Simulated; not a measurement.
# C on Nb(110): change of the work function, part 2 of 4

Aim: the work function of Nb(110) at several coverages of C (hollow site), and the dipole that each adsorbate carries.

Plane-wave DFT, PBE, built-in PAW.

So far, work function, upper face (eV): step 2 (the clean slab) 4.49.

## Step 3: Adsorbate added, k-mesh 4×4×1, coverage 0.111 ML

System of this step: Nb36C (C/Nb(110)). The cell holds 37 atoms: 36 Nb and 1 C. Cell: a = 8.574 Å, b = 8.574 Å, c = 26.842 Å, α = 90.0°, β = 90.0°, γ = 70.5°. Vacuum lies along c.

The clean slab as it ended is repeated in the plane and the adsorbate is set on one face; the cell's size fixes the coverage, and the k-mesh shrinks with it to keep the sampling density about even. Adsorbate and upper layers relax, since the dipole depends on the height.

Contents of input.yaml:

```yaml
crystal:
  lattice:
    - [7.0003571337, -4.95, 0.0]
    - [7.0003571337, 4.95, 0.0]
    - [0.0, 0.0, 26.8421515293]
  atoms:
    - { symbol: Nb, position: [0.0, 0.0, 0.3352935397] }
    - { symbol: Nb, position: [0.1666666667, 0.1666666667, 0.4222259295] }
    - { symbol: Nb, position: [0.0, 0.0, 0.5102452155] }
    - { symbol: Nb, position: [0.1666666667, 0.1666666667, 0.5940889744] }
    - { symbol: Nb, position: [0.0, 0.3333333333, 0.3352935397] }
    - { symbol: Nb, position: [0.1666666667, 0.5, 0.4222259295] }
    - { symbol: Nb, position: [0.0, 0.3333333333, 0.5102452155] }
    - { symbol: Nb, position: [0.1666666667, 0.5, 0.5940889744] }
    - { symbol: Nb, position: [0.0, 0.6666666667, 0.3352935397] }
    - { symbol: Nb, position: [0.1666666667, 0.8333333333, 0.4222259295] }
    - { symbol: Nb, position: [0.0, 0.6666666667, 0.5102452155] }
    - { symbol: Nb, position: [0.1666666667, 0.8333333333, 0.5940889744] }
    - { symbol: Nb, position: [0.3333333333, 0.0, 0.3352935397] }
    - { symbol: Nb, position: [0.5, 0.1666666667, 0.4222259295] }
    - { symbol: Nb, position: [0.3333333333, 0.0, 0.5102452155] }
    - { symbol: Nb, position: [0.5, 0.1666666667, 0.5940889744] }
    - { symbol: Nb, position: [0.3333333333, 0.3333333333, 0.3352935397] }
    - { symbol: Nb, position: [0.5, 0.5, 0.4222259295] }
    - { symbol: Nb, position: [0.3333333333, 0.3333333333, 0.5102452155] }
    - { symbol: Nb, position: [0.5, 0.5, 0.5940889744] }
    - { symbol: Nb, position: [0.3333333333, 0.6666666667, 0.3352935397] }
    - { symbol: Nb, position: [0.5, 0.8333333333, 0.4222259295] }
    - { symbol: Nb, position: [0.3333333333, 0.6666666667, 0.5102452155] }
    - { symbol: Nb, position: [0.5, 0.8333333333, 0.5940889744] }
    - { symbol: Nb, position: [0.6666666667, 0.0, 0.3352935397] }
    - { symbol: Nb, position: [0.8333333333, 0.1666666667, 0.4222259295] }
    - { symbol: Nb, position: [0.6666666667, 0.0, 0.5102452155] }
    - { symbol: Nb, position: [0.8333333333, 0.1666666667, 0.5940889744] }
    - { symbol: Nb, position: [0.6666666667, 0.3333333333, 0.3352935397] }
    - { symbol: Nb, position: [0.8333333333, 0.5, 0.4222259295] }
    - { symbol: Nb, position: [0.6666666667, 0.3333333333, 0.5102452155] }
    - { symbol: Nb, position: [0.8333333333, 0.5, 0.5940889744] }
    - { symbol: Nb, position: [0.6666666667, 0.6666666667, 0.3352935397] }
    - { symbol: Nb, position: [0.8333333333, 0.8333333333, 0.4222259295] }
    - { symbol: Nb, position: [0.6666666667, 0.6666666667, 0.5102452155] }
    - { symbol: Nb, position: [0.8333333333, 0.8333333333, 0.5940889744] }
    - { symbol: C, position: [0.28, 0.28, 0.6647064603] }
kpoints:
  mp_grid: { grid: [4, 4, 1] }
hamiltonian:
  xc: pbe
scf:
  occupations: { method: fermi_dirac, width: 0.1 }
  convergence: { dr2_threshold: 1.0e-08 }
efield:
  axis: 3
  dipole_correction: true
  ramp_position: 0.97
  ramp_width: 0.06
relax:
  f_tol: 0.02
  max_steps: 60
  constraints:
    - { sites: [0, 1, 4, 5, 8, 9, 12, 13, 16, 17, 20, 21, 24, 25, 28, 29, 32, 33] }
output:
  write_potential: true
  write_density: true
  volumetric_format: npy
```

Started as:

```sh
> dft run input.yaml --threads 4 --pin off --max-ram 16384MiB --backend cpu --events-out ev --progress --plain --runs-dir out
```

Numbers of over 12 decimals in the logs are rounded to 6 here.

The program printed:

```text
[...]
Crystal: 37 atoms, lattice volume = 1860.256 Å³
Basis set: ecut = 420 eV, 36455 PW (Γ), exchange–correlation on 120×120×360 points (8 copies of the dense FFT grid, shifted against one another)
Bands: 284, of which v1, the nominal top of the filled ones, is band 236 counted from 1 (235 counted from 0)
Symmetry: 2 space group operations
[...]
k-points: 7 of 16 (time reversal used)
[...]
SCF iter   1: F=—  HF=-164113.679833 eV  |F-HF|=—  |Δ(HF+E_count)|=         —  Δρ=9.49e-3  dr2=2.95e1  ethr=1.77e-3  p=-0.202 e·Å  D=-1.97e-2 V/Å  ΔV_dip=0.53 eV  dr2_dipole=4.40e-2  V_vac-E_F(+/−)=5.41/4.88 eV  ⟨swp⟩=11.0  Hψ=9837  notcnv=0
[...]
SCF iter   9: F=-164112.759486 eV  HF=-164112.759486 eV  |F-HF|=1.97e-8  |Δ(HF+E_count)|=   1.34e-7  Δρ=4.84e-7  dr2=8.33e-9  ethr=2.12e-12  p=-0.197 e·Å  D=-1.92e-2 V/Å  ΔV_dip=0.52 eV  dr2_dipole=7.23e-11  V_vac-E_F(+/−)=5.04/4.52 eV  ⟨swp⟩=10.9  Hψ=14331  notcnv=0
SCF 1 converged in 9 iterations: F = -164112.759486 eV  dr2 = 8.33e-9
[...]
relax step   1: F+E_penalty+E_count = -164112.75948627 eV  Δ(F+E_penalty+E_count) = +0.000e0 eV  max|allowed force component| = 4.365e0 eV/Å  Δτ_max = 0.0000 Å  (9 SCF iters, accepted)
[...]
SCF iter   9: F=-164114.029482 eV  HF=-164114.029482 eV  |F-HF|=3.89e-8  |Δ(HF+E_count)|=   1.55e-7  Δρ=5.04e-7  dr2=7.27e-9  ethr=2.12e-12  p=-0.151 e·Å  D=-1.47e-2 V/Å  ΔV_dip=0.39 eV  dr2_dipole=2.14e-10  V_vac-E_F(+/−)=4.92/4.52 eV  ⟨swp⟩=10.9  Hψ=14515  notcnv=0
SCF 2 converged in 9 iterations: F = -164114.029482 eV  dr2 = 7.27e-9
relax step   2: F+E_penalty+E_count = -164114.02948181 eV  Δ(F+E_penalty+E_count) = -1.270e0 eV  max|allowed force component| = 4.247e0 eV/Å  Δτ_max = 0.1949 Å  (9 SCF iters, accepted)
[...]
SCF iter   9: F=-164114.972013 eV  HF=-164114.972013 eV  |F-HF|=2.24e-8  |Δ(HF+E_count)|=   1.04e-7  Δρ=3.51e-7  dr2=3.49e-9  ethr=2.12e-12  p=-0.098 e·Å  D=-9.56e-3 V/Å  ΔV_dip=0.26 eV  dr2_dipole=1.66e-10  V_vac-E_F(+/−)=4.78/4.52 eV  ⟨swp⟩=10.7  Hψ=14173  notcnv=0
SCF 3 converged in 9 iterations: F = -164114.972013 eV  dr2 = 3.49e-9
relax step   3: F+E_penalty+E_count = -164114.97201336 eV  Δ(F+E_penalty+E_count) = -9.425e-1 eV  max|allowed force component| = 2.681e0 eV/Å  Δτ_max = 0.1937 Å  (9 SCF iters, accepted)
[... from here on, the SCF cycles and remarks between the steps are left out ...]
relax step   4: F+E_penalty+E_count = -164115.42463754 eV  Δ(F+E_penalty+E_count) = -4.526e-1 eV  max|allowed force component| = 7.966e-1 eV/Å  Δτ_max = 0.1949 Å  (9 SCF iters, accepted)
relax step   5: F+E_penalty+E_count = -164115.61787579 eV  Δ(F+E_penalty+E_count) = -1.932e-1 eV  max|allowed force component| = 2.874e-1 eV/Å  Δτ_max = 0.1948 Å  (9 SCF iters, accepted)
relax step   6: F+E_penalty+E_count = -164115.66006635 eV  Δ(F+E_penalty+E_count) = -4.219e-2 eV  max|allowed force component| = 1.616e-1 eV/Å  Δτ_max = 0.1599 Å  (9 SCF iters, accepted)
relax step   7: F+E_penalty+E_count = -164115.73450866 eV  Δ(F+E_penalty+E_count) = -7.444e-2 eV  max|allowed force component| = 4.446e-1 eV/Å  Δτ_max = 0.2000 Å  (9 SCF iters, accepted)
relax step   8: F+E_penalty+E_count = -164115.86238467 eV  Δ(F+E_penalty+E_count) = -1.279e-1 eV  max|allowed force component| = 5.709e-1 eV/Å  Δτ_max = 0.1872 Å  (9 SCF iters, accepted)
relax step   9: F+E_penalty+E_count = -164116.10914578 eV  Δ(F+E_penalty+E_count) = -2.468e-1 eV  max|allowed force component| = 8.740e-1 eV/Å  Δτ_max = 0.1945 Å  (9 SCF iters, accepted)
relax step  10: F+E_penalty+E_count = -164116.35000902 eV  Δ(F+E_penalty+E_count) = -2.409e-1 eV  max|allowed force component| = 8.077e-1 eV/Å  Δτ_max = 0.1935 Å  (9 SCF iters, accepted)
relax step  11: F+E_penalty+E_count = -164116.48593235 eV  Δ(F+E_penalty+E_count) = -1.359e-1 eV  max|allowed force component| = 6.206e-1 eV/Å  Δτ_max = 0.1958 Å  (9 SCF iters, accepted)
relax step  12: F+E_penalty+E_count = -164116.51667047 eV  Δ(F+E_penalty+E_count) = -3.074e-2 eV  max|allowed force component| = 1.183e-1 eV/Å  Δτ_max = 0.0520 Å  (9 SCF iters, accepted)
relax step  13: F+E_penalty+E_count = -164116.52205787 eV  Δ(F+E_penalty+E_count) = -5.387e-3 eV  max|allowed force component| = 5.579e-2 eV/Å  Δτ_max = 0.0240 Å  (8 SCF iters, accepted)
relax step  14: F+E_penalty+E_count = -164116.52290026 eV  Δ(F+E_penalty+E_count) = -8.424e-4 eV  max|allowed force component| = 2.343e-2 eV/Å  Δτ_max = 0.0112 Å  (7 SCF iters, accepted)
SCF iter   1: F=—  HF=-164116.523983 eV  |F-HF|=—  |Δ(HF+E_count)|=         —  Δρ=1.33e-4  dr2=5.49e-4  ethr=8.37e-7  p=0.013 e·Å  D=1.29e-3 V/Å  ΔV_dip=-0.03 eV  dr2_dipole=5.75e-6  V_vac-E_F(+/−)=4.50/4.53 eV  ⟨swp⟩=2.0  Hψ=3092  notcnv=0
[...]
SCF iter   6: F=-164116.523005 eV  HF=-164116.523005 eV  |F-HF|=1.71e-8  |Δ(HF+E_count)|=   8.38e-8  Δρ=3.91e-7  dr2=4.96e-9  ethr=2.12e-12  p=0.013 e·Å  D=1.26e-3 V/Å  ΔV_dip=-0.03 eV  dr2_dipole=7.03e-12  V_vac-E_F(+/−)=4.50/4.53 eV  ⟨swp⟩=9.9  Hψ=13635  notcnv=0
SCF 15 converged in 6 iterations: F = -164116.523005 eV  dr2 = 4.96e-9
relax step  15: F+E_penalty+E_count = -164116.52300545 eV  Δ(F+E_penalty+E_count) = -1.052e-4 eV  max|allowed force component| = 3.036e-3 eV/Å  Δτ_max = 0.0061 Å  (6 SCF iters, accepted)
NSCF: frozen V_eff on 7 k-points
the band table was solved once a step of the walk had ended and its energy, with any forces and stress, was formed, with the checks that follow a solve (7058 applications of the Hamiltonian). They found nothing against the state; the energy, forces and stress were not computed again (output.eigenvalues in the input reference)
SCF converged after 6 iterations
Free energy (F): -164116.523005 eV
[...]
Internal energy: -164114.976246 eV  (E = F + TS)
E sigma→0 (E₀):  -164115.749626 eV
Entropy (-TS):   -1.546760 eV (-41.804 meV/atom)
Fermi energy:    3.460561 eV
Dipole field:    D = 0.001264 V/Å  (p = 0.012998 e·Å, saw-weighted, corrected)
Work function:   Φ+ = 4.4988 eV   Φ− = 4.5327 eV
[...]
--- Forces (eV/Å), atoms counted from 1 ---
  atom   1  Nb     0.00312191     0.00000000     0.30997689
  atom   2  Nb     0.17695341     0.00000000    -0.25867798
  atom   3  Nb     0.00166898     0.00000000     0.00093668
  atom   4  Nb    -0.00181881     0.00000000    -0.00166654
  atom   5  Nb    -0.01881934    -0.01080220     0.31912651
  atom   6  Nb     0.00030417    -0.02262177    -0.31357156
  atom   7  Nb    -0.00073871     0.00202521    -0.00005206
  atom   8  Nb    -0.00168690     0.00279307     0.00008536
  atom   9  Nb    -0.00002197    -0.07176662     0.32672765
  atom  10  Nb     0.07316848     0.02766007    -0.34008789
  atom  11  Nb    -0.00016480    -0.00149941    -0.00143826
  atom  12  Nb     0.00038096    -0.00021606    -0.00065692
  atom  13  Nb    -0.01881934     0.01080220     0.31912651
  atom  14  Nb     0.00030417     0.02262177    -0.31357156
  atom  15  Nb    -0.00073871    -0.00202521    -0.00005206
  atom  16  Nb    -0.00168690    -0.00279307     0.00008536
  atom  17  Nb     0.00005181     0.00000000     0.35293090
  atom  18  Nb    -0.17604917     0.00000000    -0.25922530
  atom  19  Nb    -0.00244782     0.00000000    -0.00303626
  atom  20  Nb    -0.00002131     0.00000000     0.00299053
  atom  21  Nb     0.01878121    -0.01086449     0.31896680
  atom  22  Nb    -0.07224021    -0.02716036    -0.34012533
  atom  23  Nb     0.00043458    -0.00038115     0.00015230
  atom  24  Nb    -0.00006760     0.00049572    -0.00112448
  atom  25  Nb    -0.00002197     0.07176662     0.32672765
  atom  26  Nb     0.07316848    -0.02766007    -0.34008789
  atom  27  Nb    -0.00016480     0.00149941    -0.00143826
  atom  28  Nb     0.00038096     0.00021606    -0.00065692
  atom  29  Nb     0.01878121     0.01086449     0.31896680
  atom  30  Nb    -0.07224021     0.02716036    -0.34012533
  atom  31  Nb     0.00043458     0.00038115     0.00015230
  atom  32  Nb    -0.00006760    -0.00049572    -0.00112448
  atom  33  Nb    -0.00321667     0.00000000     0.30993754
  atom  34  Nb     0.00011559     0.00000000    -0.39145560
  atom  35  Nb    -0.00041104     0.00000000     0.00117435
  atom  36  Nb     0.00089685     0.00000000     0.00007319
  atom  37  C      0.00249932     0.00000000     0.00004188
  max |Σ_I F_I| component: 4.50e-6 eV/Å
--- Band table (eV; the first three rows and the last of 7) ---
  k-point 0: bands = [... 232 lower, 3.4828, 3.5424, 3.5779, 3.6447, 3.6763, 3.7317, 3.7637, 3.7901, ... 44 higher]
  k-point 1: bands = [... 232 lower, 3.4009, 3.4250, 3.4362, 3.5070, 3.5262, 3.5761, 3.6337, 3.6517, ... 44 higher]
  k-point 2: bands = [... 232 lower, 3.2973, 3.3028, 3.3099, 3.3807, 3.4451, 3.4972, 3.6115, 3.6514, ... 44 higher]
  k-point 6: bands = [... 232 lower, 3.2648, 3.3248, 3.3351, 3.3519, 3.3707, 3.4135, 3.4756, 3.4913, ... 44 higher]
--- Relaxed structure (15 steps of the walk, 15 accepted, 0 SCFs on fresh bases) ---
  F+E_penalty+E_count = -164116.52300545 eV   max|allowed force component| = 3.036e-3 eV/Å
  atoms:
    - { symbol: Nb, position: [0.0, 0.0, 0.335294] }
    - { symbol: Nb, position: [0.166667, 0.166667, 0.422226] }
    - { symbol: Nb, position: [0.00284134, 0.00284134, 0.510374] }
    - { symbol: Nb, position: [0.176364, 0.176364, 0.593829] }
    - { symbol: Nb, position: [2.7755575615628914e-17, 0.333333, 0.335294] }
    - { symbol: Nb, position: [0.1666666667, 0.5, 0.422226] }
    - { symbol: Nb, position: [-0.000421775, 0.335311, 0.510036] }
    - { symbol: Nb, position: [0.127023, 0.539725, 0.597617] }
    - { symbol: Nb, position: [5.551115123125783e-17, 0.666667, 0.335294] }
    - { symbol: Nb, position: [0.166667, 0.833333, 0.422226] }
    - { symbol: Nb, position: [-0.00523429, 0.671920, 0.507982] }
    - { symbol: Nb, position: [0.169907, 0.842212, 0.595337] }
    - { symbol: Nb, position: [0.333333, 2.7755575615628914e-17, 0.335294] }
    - { symbol: Nb, position: [0.5, 0.1666666667, 0.422226] }
    - { symbol: Nb, position: [0.335311, -0.000421775, 0.510036] }
    - { symbol: Nb, position: [0.539725, 0.127023, 0.597617] }
    - { symbol: Nb, position: [0.3333333333, 0.3333333333, 0.335294] }
    - { symbol: Nb, position: [0.500000, 0.500000, 0.422226] }
    - { symbol: Nb, position: [0.333367, 0.333367, 0.513372] }
    - { symbol: Nb, position: [0.490365, 0.490365, 0.593801] }
    - { symbol: Nb, position: [0.3333333333, 0.666667, 0.335294] }
    - { symbol: Nb, position: [0.500000, 0.833333, 0.422226] }
    - { symbol: Nb, position: [0.331357, 0.667161, 0.510030] }
    - { symbol: Nb, position: [0.496784, 0.824501, 0.595337] }
    - { symbol: Nb, position: [0.666667, 5.551115123125783e-17, 0.335294] }
    - { symbol: Nb, position: [0.833333, 0.166667, 0.422226] }
    - { symbol: Nb, position: [0.671920, -0.00523429, 0.507982] }
    - { symbol: Nb, position: [0.842212, 0.169907, 0.595337] }
    - { symbol: Nb, position: [0.666667, 0.3333333333, 0.335294] }
    - { symbol: Nb, position: [0.833333, 0.500000, 0.422226] }
    - { symbol: Nb, position: [0.667161, 0.331357, 0.510030] }
    - { symbol: Nb, position: [0.824501, 0.496784, 0.595337] }
    - { symbol: Nb, position: [0.6666666667, 0.6666666667, 0.335294] }
    - { symbol: Nb, position: [0.833333, 0.833333, 0.422226] }
    - { symbol: Nb, position: [0.663839, 0.663839, 0.510370] }
    - { symbol: Nb, position: [0.833324, 0.833324, 0.594285] }
    - { symbol: C, position: [0.333350, 0.333350, 0.603520] }
```

Run time: 40 min. Hardware: 4 threads of Arm Neoverse V1, shared host; peak memory 9.4 GiB.

The steps of the relaxation:

```csv
step,energy less that of the first step (eV),largest force component (eV/Å)
1,0.0000,4.3651
2,-1.2700,4.2474
3,-2.2125,2.6808
4,-2.6652,0.7966
5,-2.8584,0.2874
6,-2.9006,0.1616
7,-2.9750,0.4446
8,-3.1029,0.5709
9,-3.3497,0.8740
10,-3.5905,0.8077
11,-3.7264,0.6206
12,-3.7572,0.1183
13,-3.7626,0.0558
14,-3.7634,0.0234
15,-3.7635,0.0030
```

The run keeps the 2 symmetry operations that it works with, so distortions that break them were not tested.

The atoms that moved most (Å):

| atom | dx | dy | dz | length |
| --- | --- | --- | --- | --- |
| C37 | 0.747 | 0.000 | -1.642 | 1.804 |
| Nb8 | 0.001 | 0.393 | 0.095 | 0.404 |
| Nb16 | 0.001 | -0.393 | 0.095 | 0.404 |
| Nb4 | 0.136 | 0.000 | -0.007 | 0.136 |
| Nb20 | -0.135 | 0.000 | -0.008 | 0.135 |
| Nb12 | 0.085 | 0.028 | 0.033 | 0.095 |
| Nb28 | 0.085 | -0.028 | 0.033 | 0.095 |
| Nb24 | -0.084 | -0.028 | 0.034 | 0.095 |

Final coordinates:

```cif
data_structure
_symmetry_space_group_name_H-M 'P 1'
_symmetry_Int_Tables_number 1
_cell_length_a 8.5737
_cell_length_b 8.5737
_cell_length_c 26.8422
_cell_angle_alpha 90.000
_cell_angle_beta 90.000
_cell_angle_gamma 70.529
_cell_volume 1860.26
loop_
_atom_site_label
_atom_site_type_symbol
_atom_site_fract_x
_atom_site_fract_y
_atom_site_fract_z
_atom_site_occupancy
Nb1 Nb 0.00000 0.00000 0.33529 1
Nb2 Nb 0.16667 0.16667 0.42223 1
Nb3 Nb 0.00284 0.00284 0.51037 1
Nb4 Nb 0.17636 0.17636 0.59383 1
Nb5 Nb 0.00000 0.33333 0.33529 1
Nb6 Nb 0.16667 0.50000 0.42223 1
Nb7 Nb 0.99958 0.33531 0.51004 1
Nb8 Nb 0.12702 0.53972 0.59762 1
Nb9 Nb 0.00000 0.66667 0.33529 1
Nb10 Nb 0.16667 0.83333 0.42223 1
Nb11 Nb 0.99477 0.67192 0.50798 1
Nb12 Nb 0.16991 0.84221 0.59534 1
Nb13 Nb 0.33333 0.00000 0.33529 1
Nb14 Nb 0.50000 0.16667 0.42223 1
Nb15 Nb 0.33531 0.99958 0.51004 1
Nb16 Nb 0.53972 0.12702 0.59762 1
Nb17 Nb 0.33333 0.33333 0.33529 1
Nb18 Nb 0.50000 0.50000 0.42223 1
Nb19 Nb 0.33337 0.33337 0.51337 1
Nb20 Nb 0.49036 0.49036 0.59380 1
Nb21 Nb 0.33333 0.66667 0.33529 1
Nb22 Nb 0.50000 0.83333 0.42223 1
Nb23 Nb 0.33136 0.66716 0.51003 1
Nb24 Nb 0.49678 0.82450 0.59534 1
Nb25 Nb 0.66667 0.00000 0.33529 1
Nb26 Nb 0.83333 0.16667 0.42223 1
Nb27 Nb 0.67192 0.99477 0.50798 1
Nb28 Nb 0.84221 0.16991 0.59534 1
Nb29 Nb 0.66667 0.33333 0.33529 1
Nb30 Nb 0.83333 0.50000 0.42223 1
Nb31 Nb 0.66716 0.33136 0.51003 1
Nb32 Nb 0.82450 0.49678 0.59534 1
Nb33 Nb 0.66667 0.66667 0.33529 1
Nb34 Nb 0.83333 0.83333 0.42223 1
Nb35 Nb 0.66384 0.66384 0.51037 1
Nb36 Nb 0.83332 0.83332 0.59428 1
C37 C 0.33335 0.33335 0.60352 1
```

This step gave:

- energy at zero smearing: -164115.7496 eV
- work function, upper face: 4.499 eV
- work function, lower face: 4.533 eV
- dipole along the normal: 0.01300 e·Å
- step between the vacuum levels: -0.03393 eV

Running mean over 2.333 Å of the planar mean; the ramp of the sawtooth is left out. The electron's electrostatic potential energy less the Fermi level by z:

| z (Å) | electron's electrostatic potential energy less the Fermi level (eV) |
| --- | --- |
| 3.5 | 4.53 |
| 4.0 | 4.53 |
| 4.5 | 4.53 |
| 5.0 | 4.51 |
| 5.5 | 4.47 |
| 6.0 | 4.34 |
| 6.5 | 3.95 |
| 7.0 | 2.80 |
| 7.5 | -0.546 |
| 8.0 | -5.88 |
| 8.5 | -9.90 |
| 9.0 | -11.0 |
| 9.5 | -11.1 |
| 10.0 | -11.0 |
| 10.5 | -10.9 |
| 11.0 | -10.9 |
| 11.5 | -10.9 |
| 12.0 | -10.8 |
| 12.5 | -10.7 |
| 13.0 | -10.8 |
| 13.5 | -10.9 |
| 14.0 | -11.1 |
| 14.5 | -11.3 |
| 15.0 | -11.6 |
| 15.5 | -11.6 |
| 16.0 | -11.5 |
| 16.5 | -10.1 |
| 17.0 | -5.98 |
| 17.5 | -0.482 |
| 18.0 | 2.86 |
| 18.5 | 3.97 |
| 19.0 | 4.33 |
| 19.5 | 4.44 |
| 20.0 | 4.48 |
| 20.5 | 4.49 |
| 21.0 | 4.50 |
| 21.5 | 4.50 |
| 22.0 | 4.50 |
| 22.5 | 4.50 |
| 23.0 | 4.50 |
| 23.5 | 4.50 |

The relaxation took 15 steps and lowered the energy by 3.8 eV; the largest force on the free atoms ends at 0.0030 eV/Å.

The covered face has 4.50 eV, +0.01 eV against the clean one; the bare back face has moved by +0.00 eV, a measure of how thin the slab is. The added atoms end 0.2 Å over the highest substrate atom on average, so this is no overlayer any more.

(Continued in part 3 of 4.)

[Logs are printed without paths, hosts, clocks, repeated set-up lines and the standing remarks that a program may print on its own settings, such as how far it seeks lower states.]

[Hosts, paths, dates, database ids (printed as entryN), source tags and the programs' standing remarks are cut or masked in the printed files.]

[Maps of the electrostatic potential energy from the program leave out the sawtooth potential of an applied field or a dipole correction, so their vacuum need not be flat; planar profiles and work functions include it.]
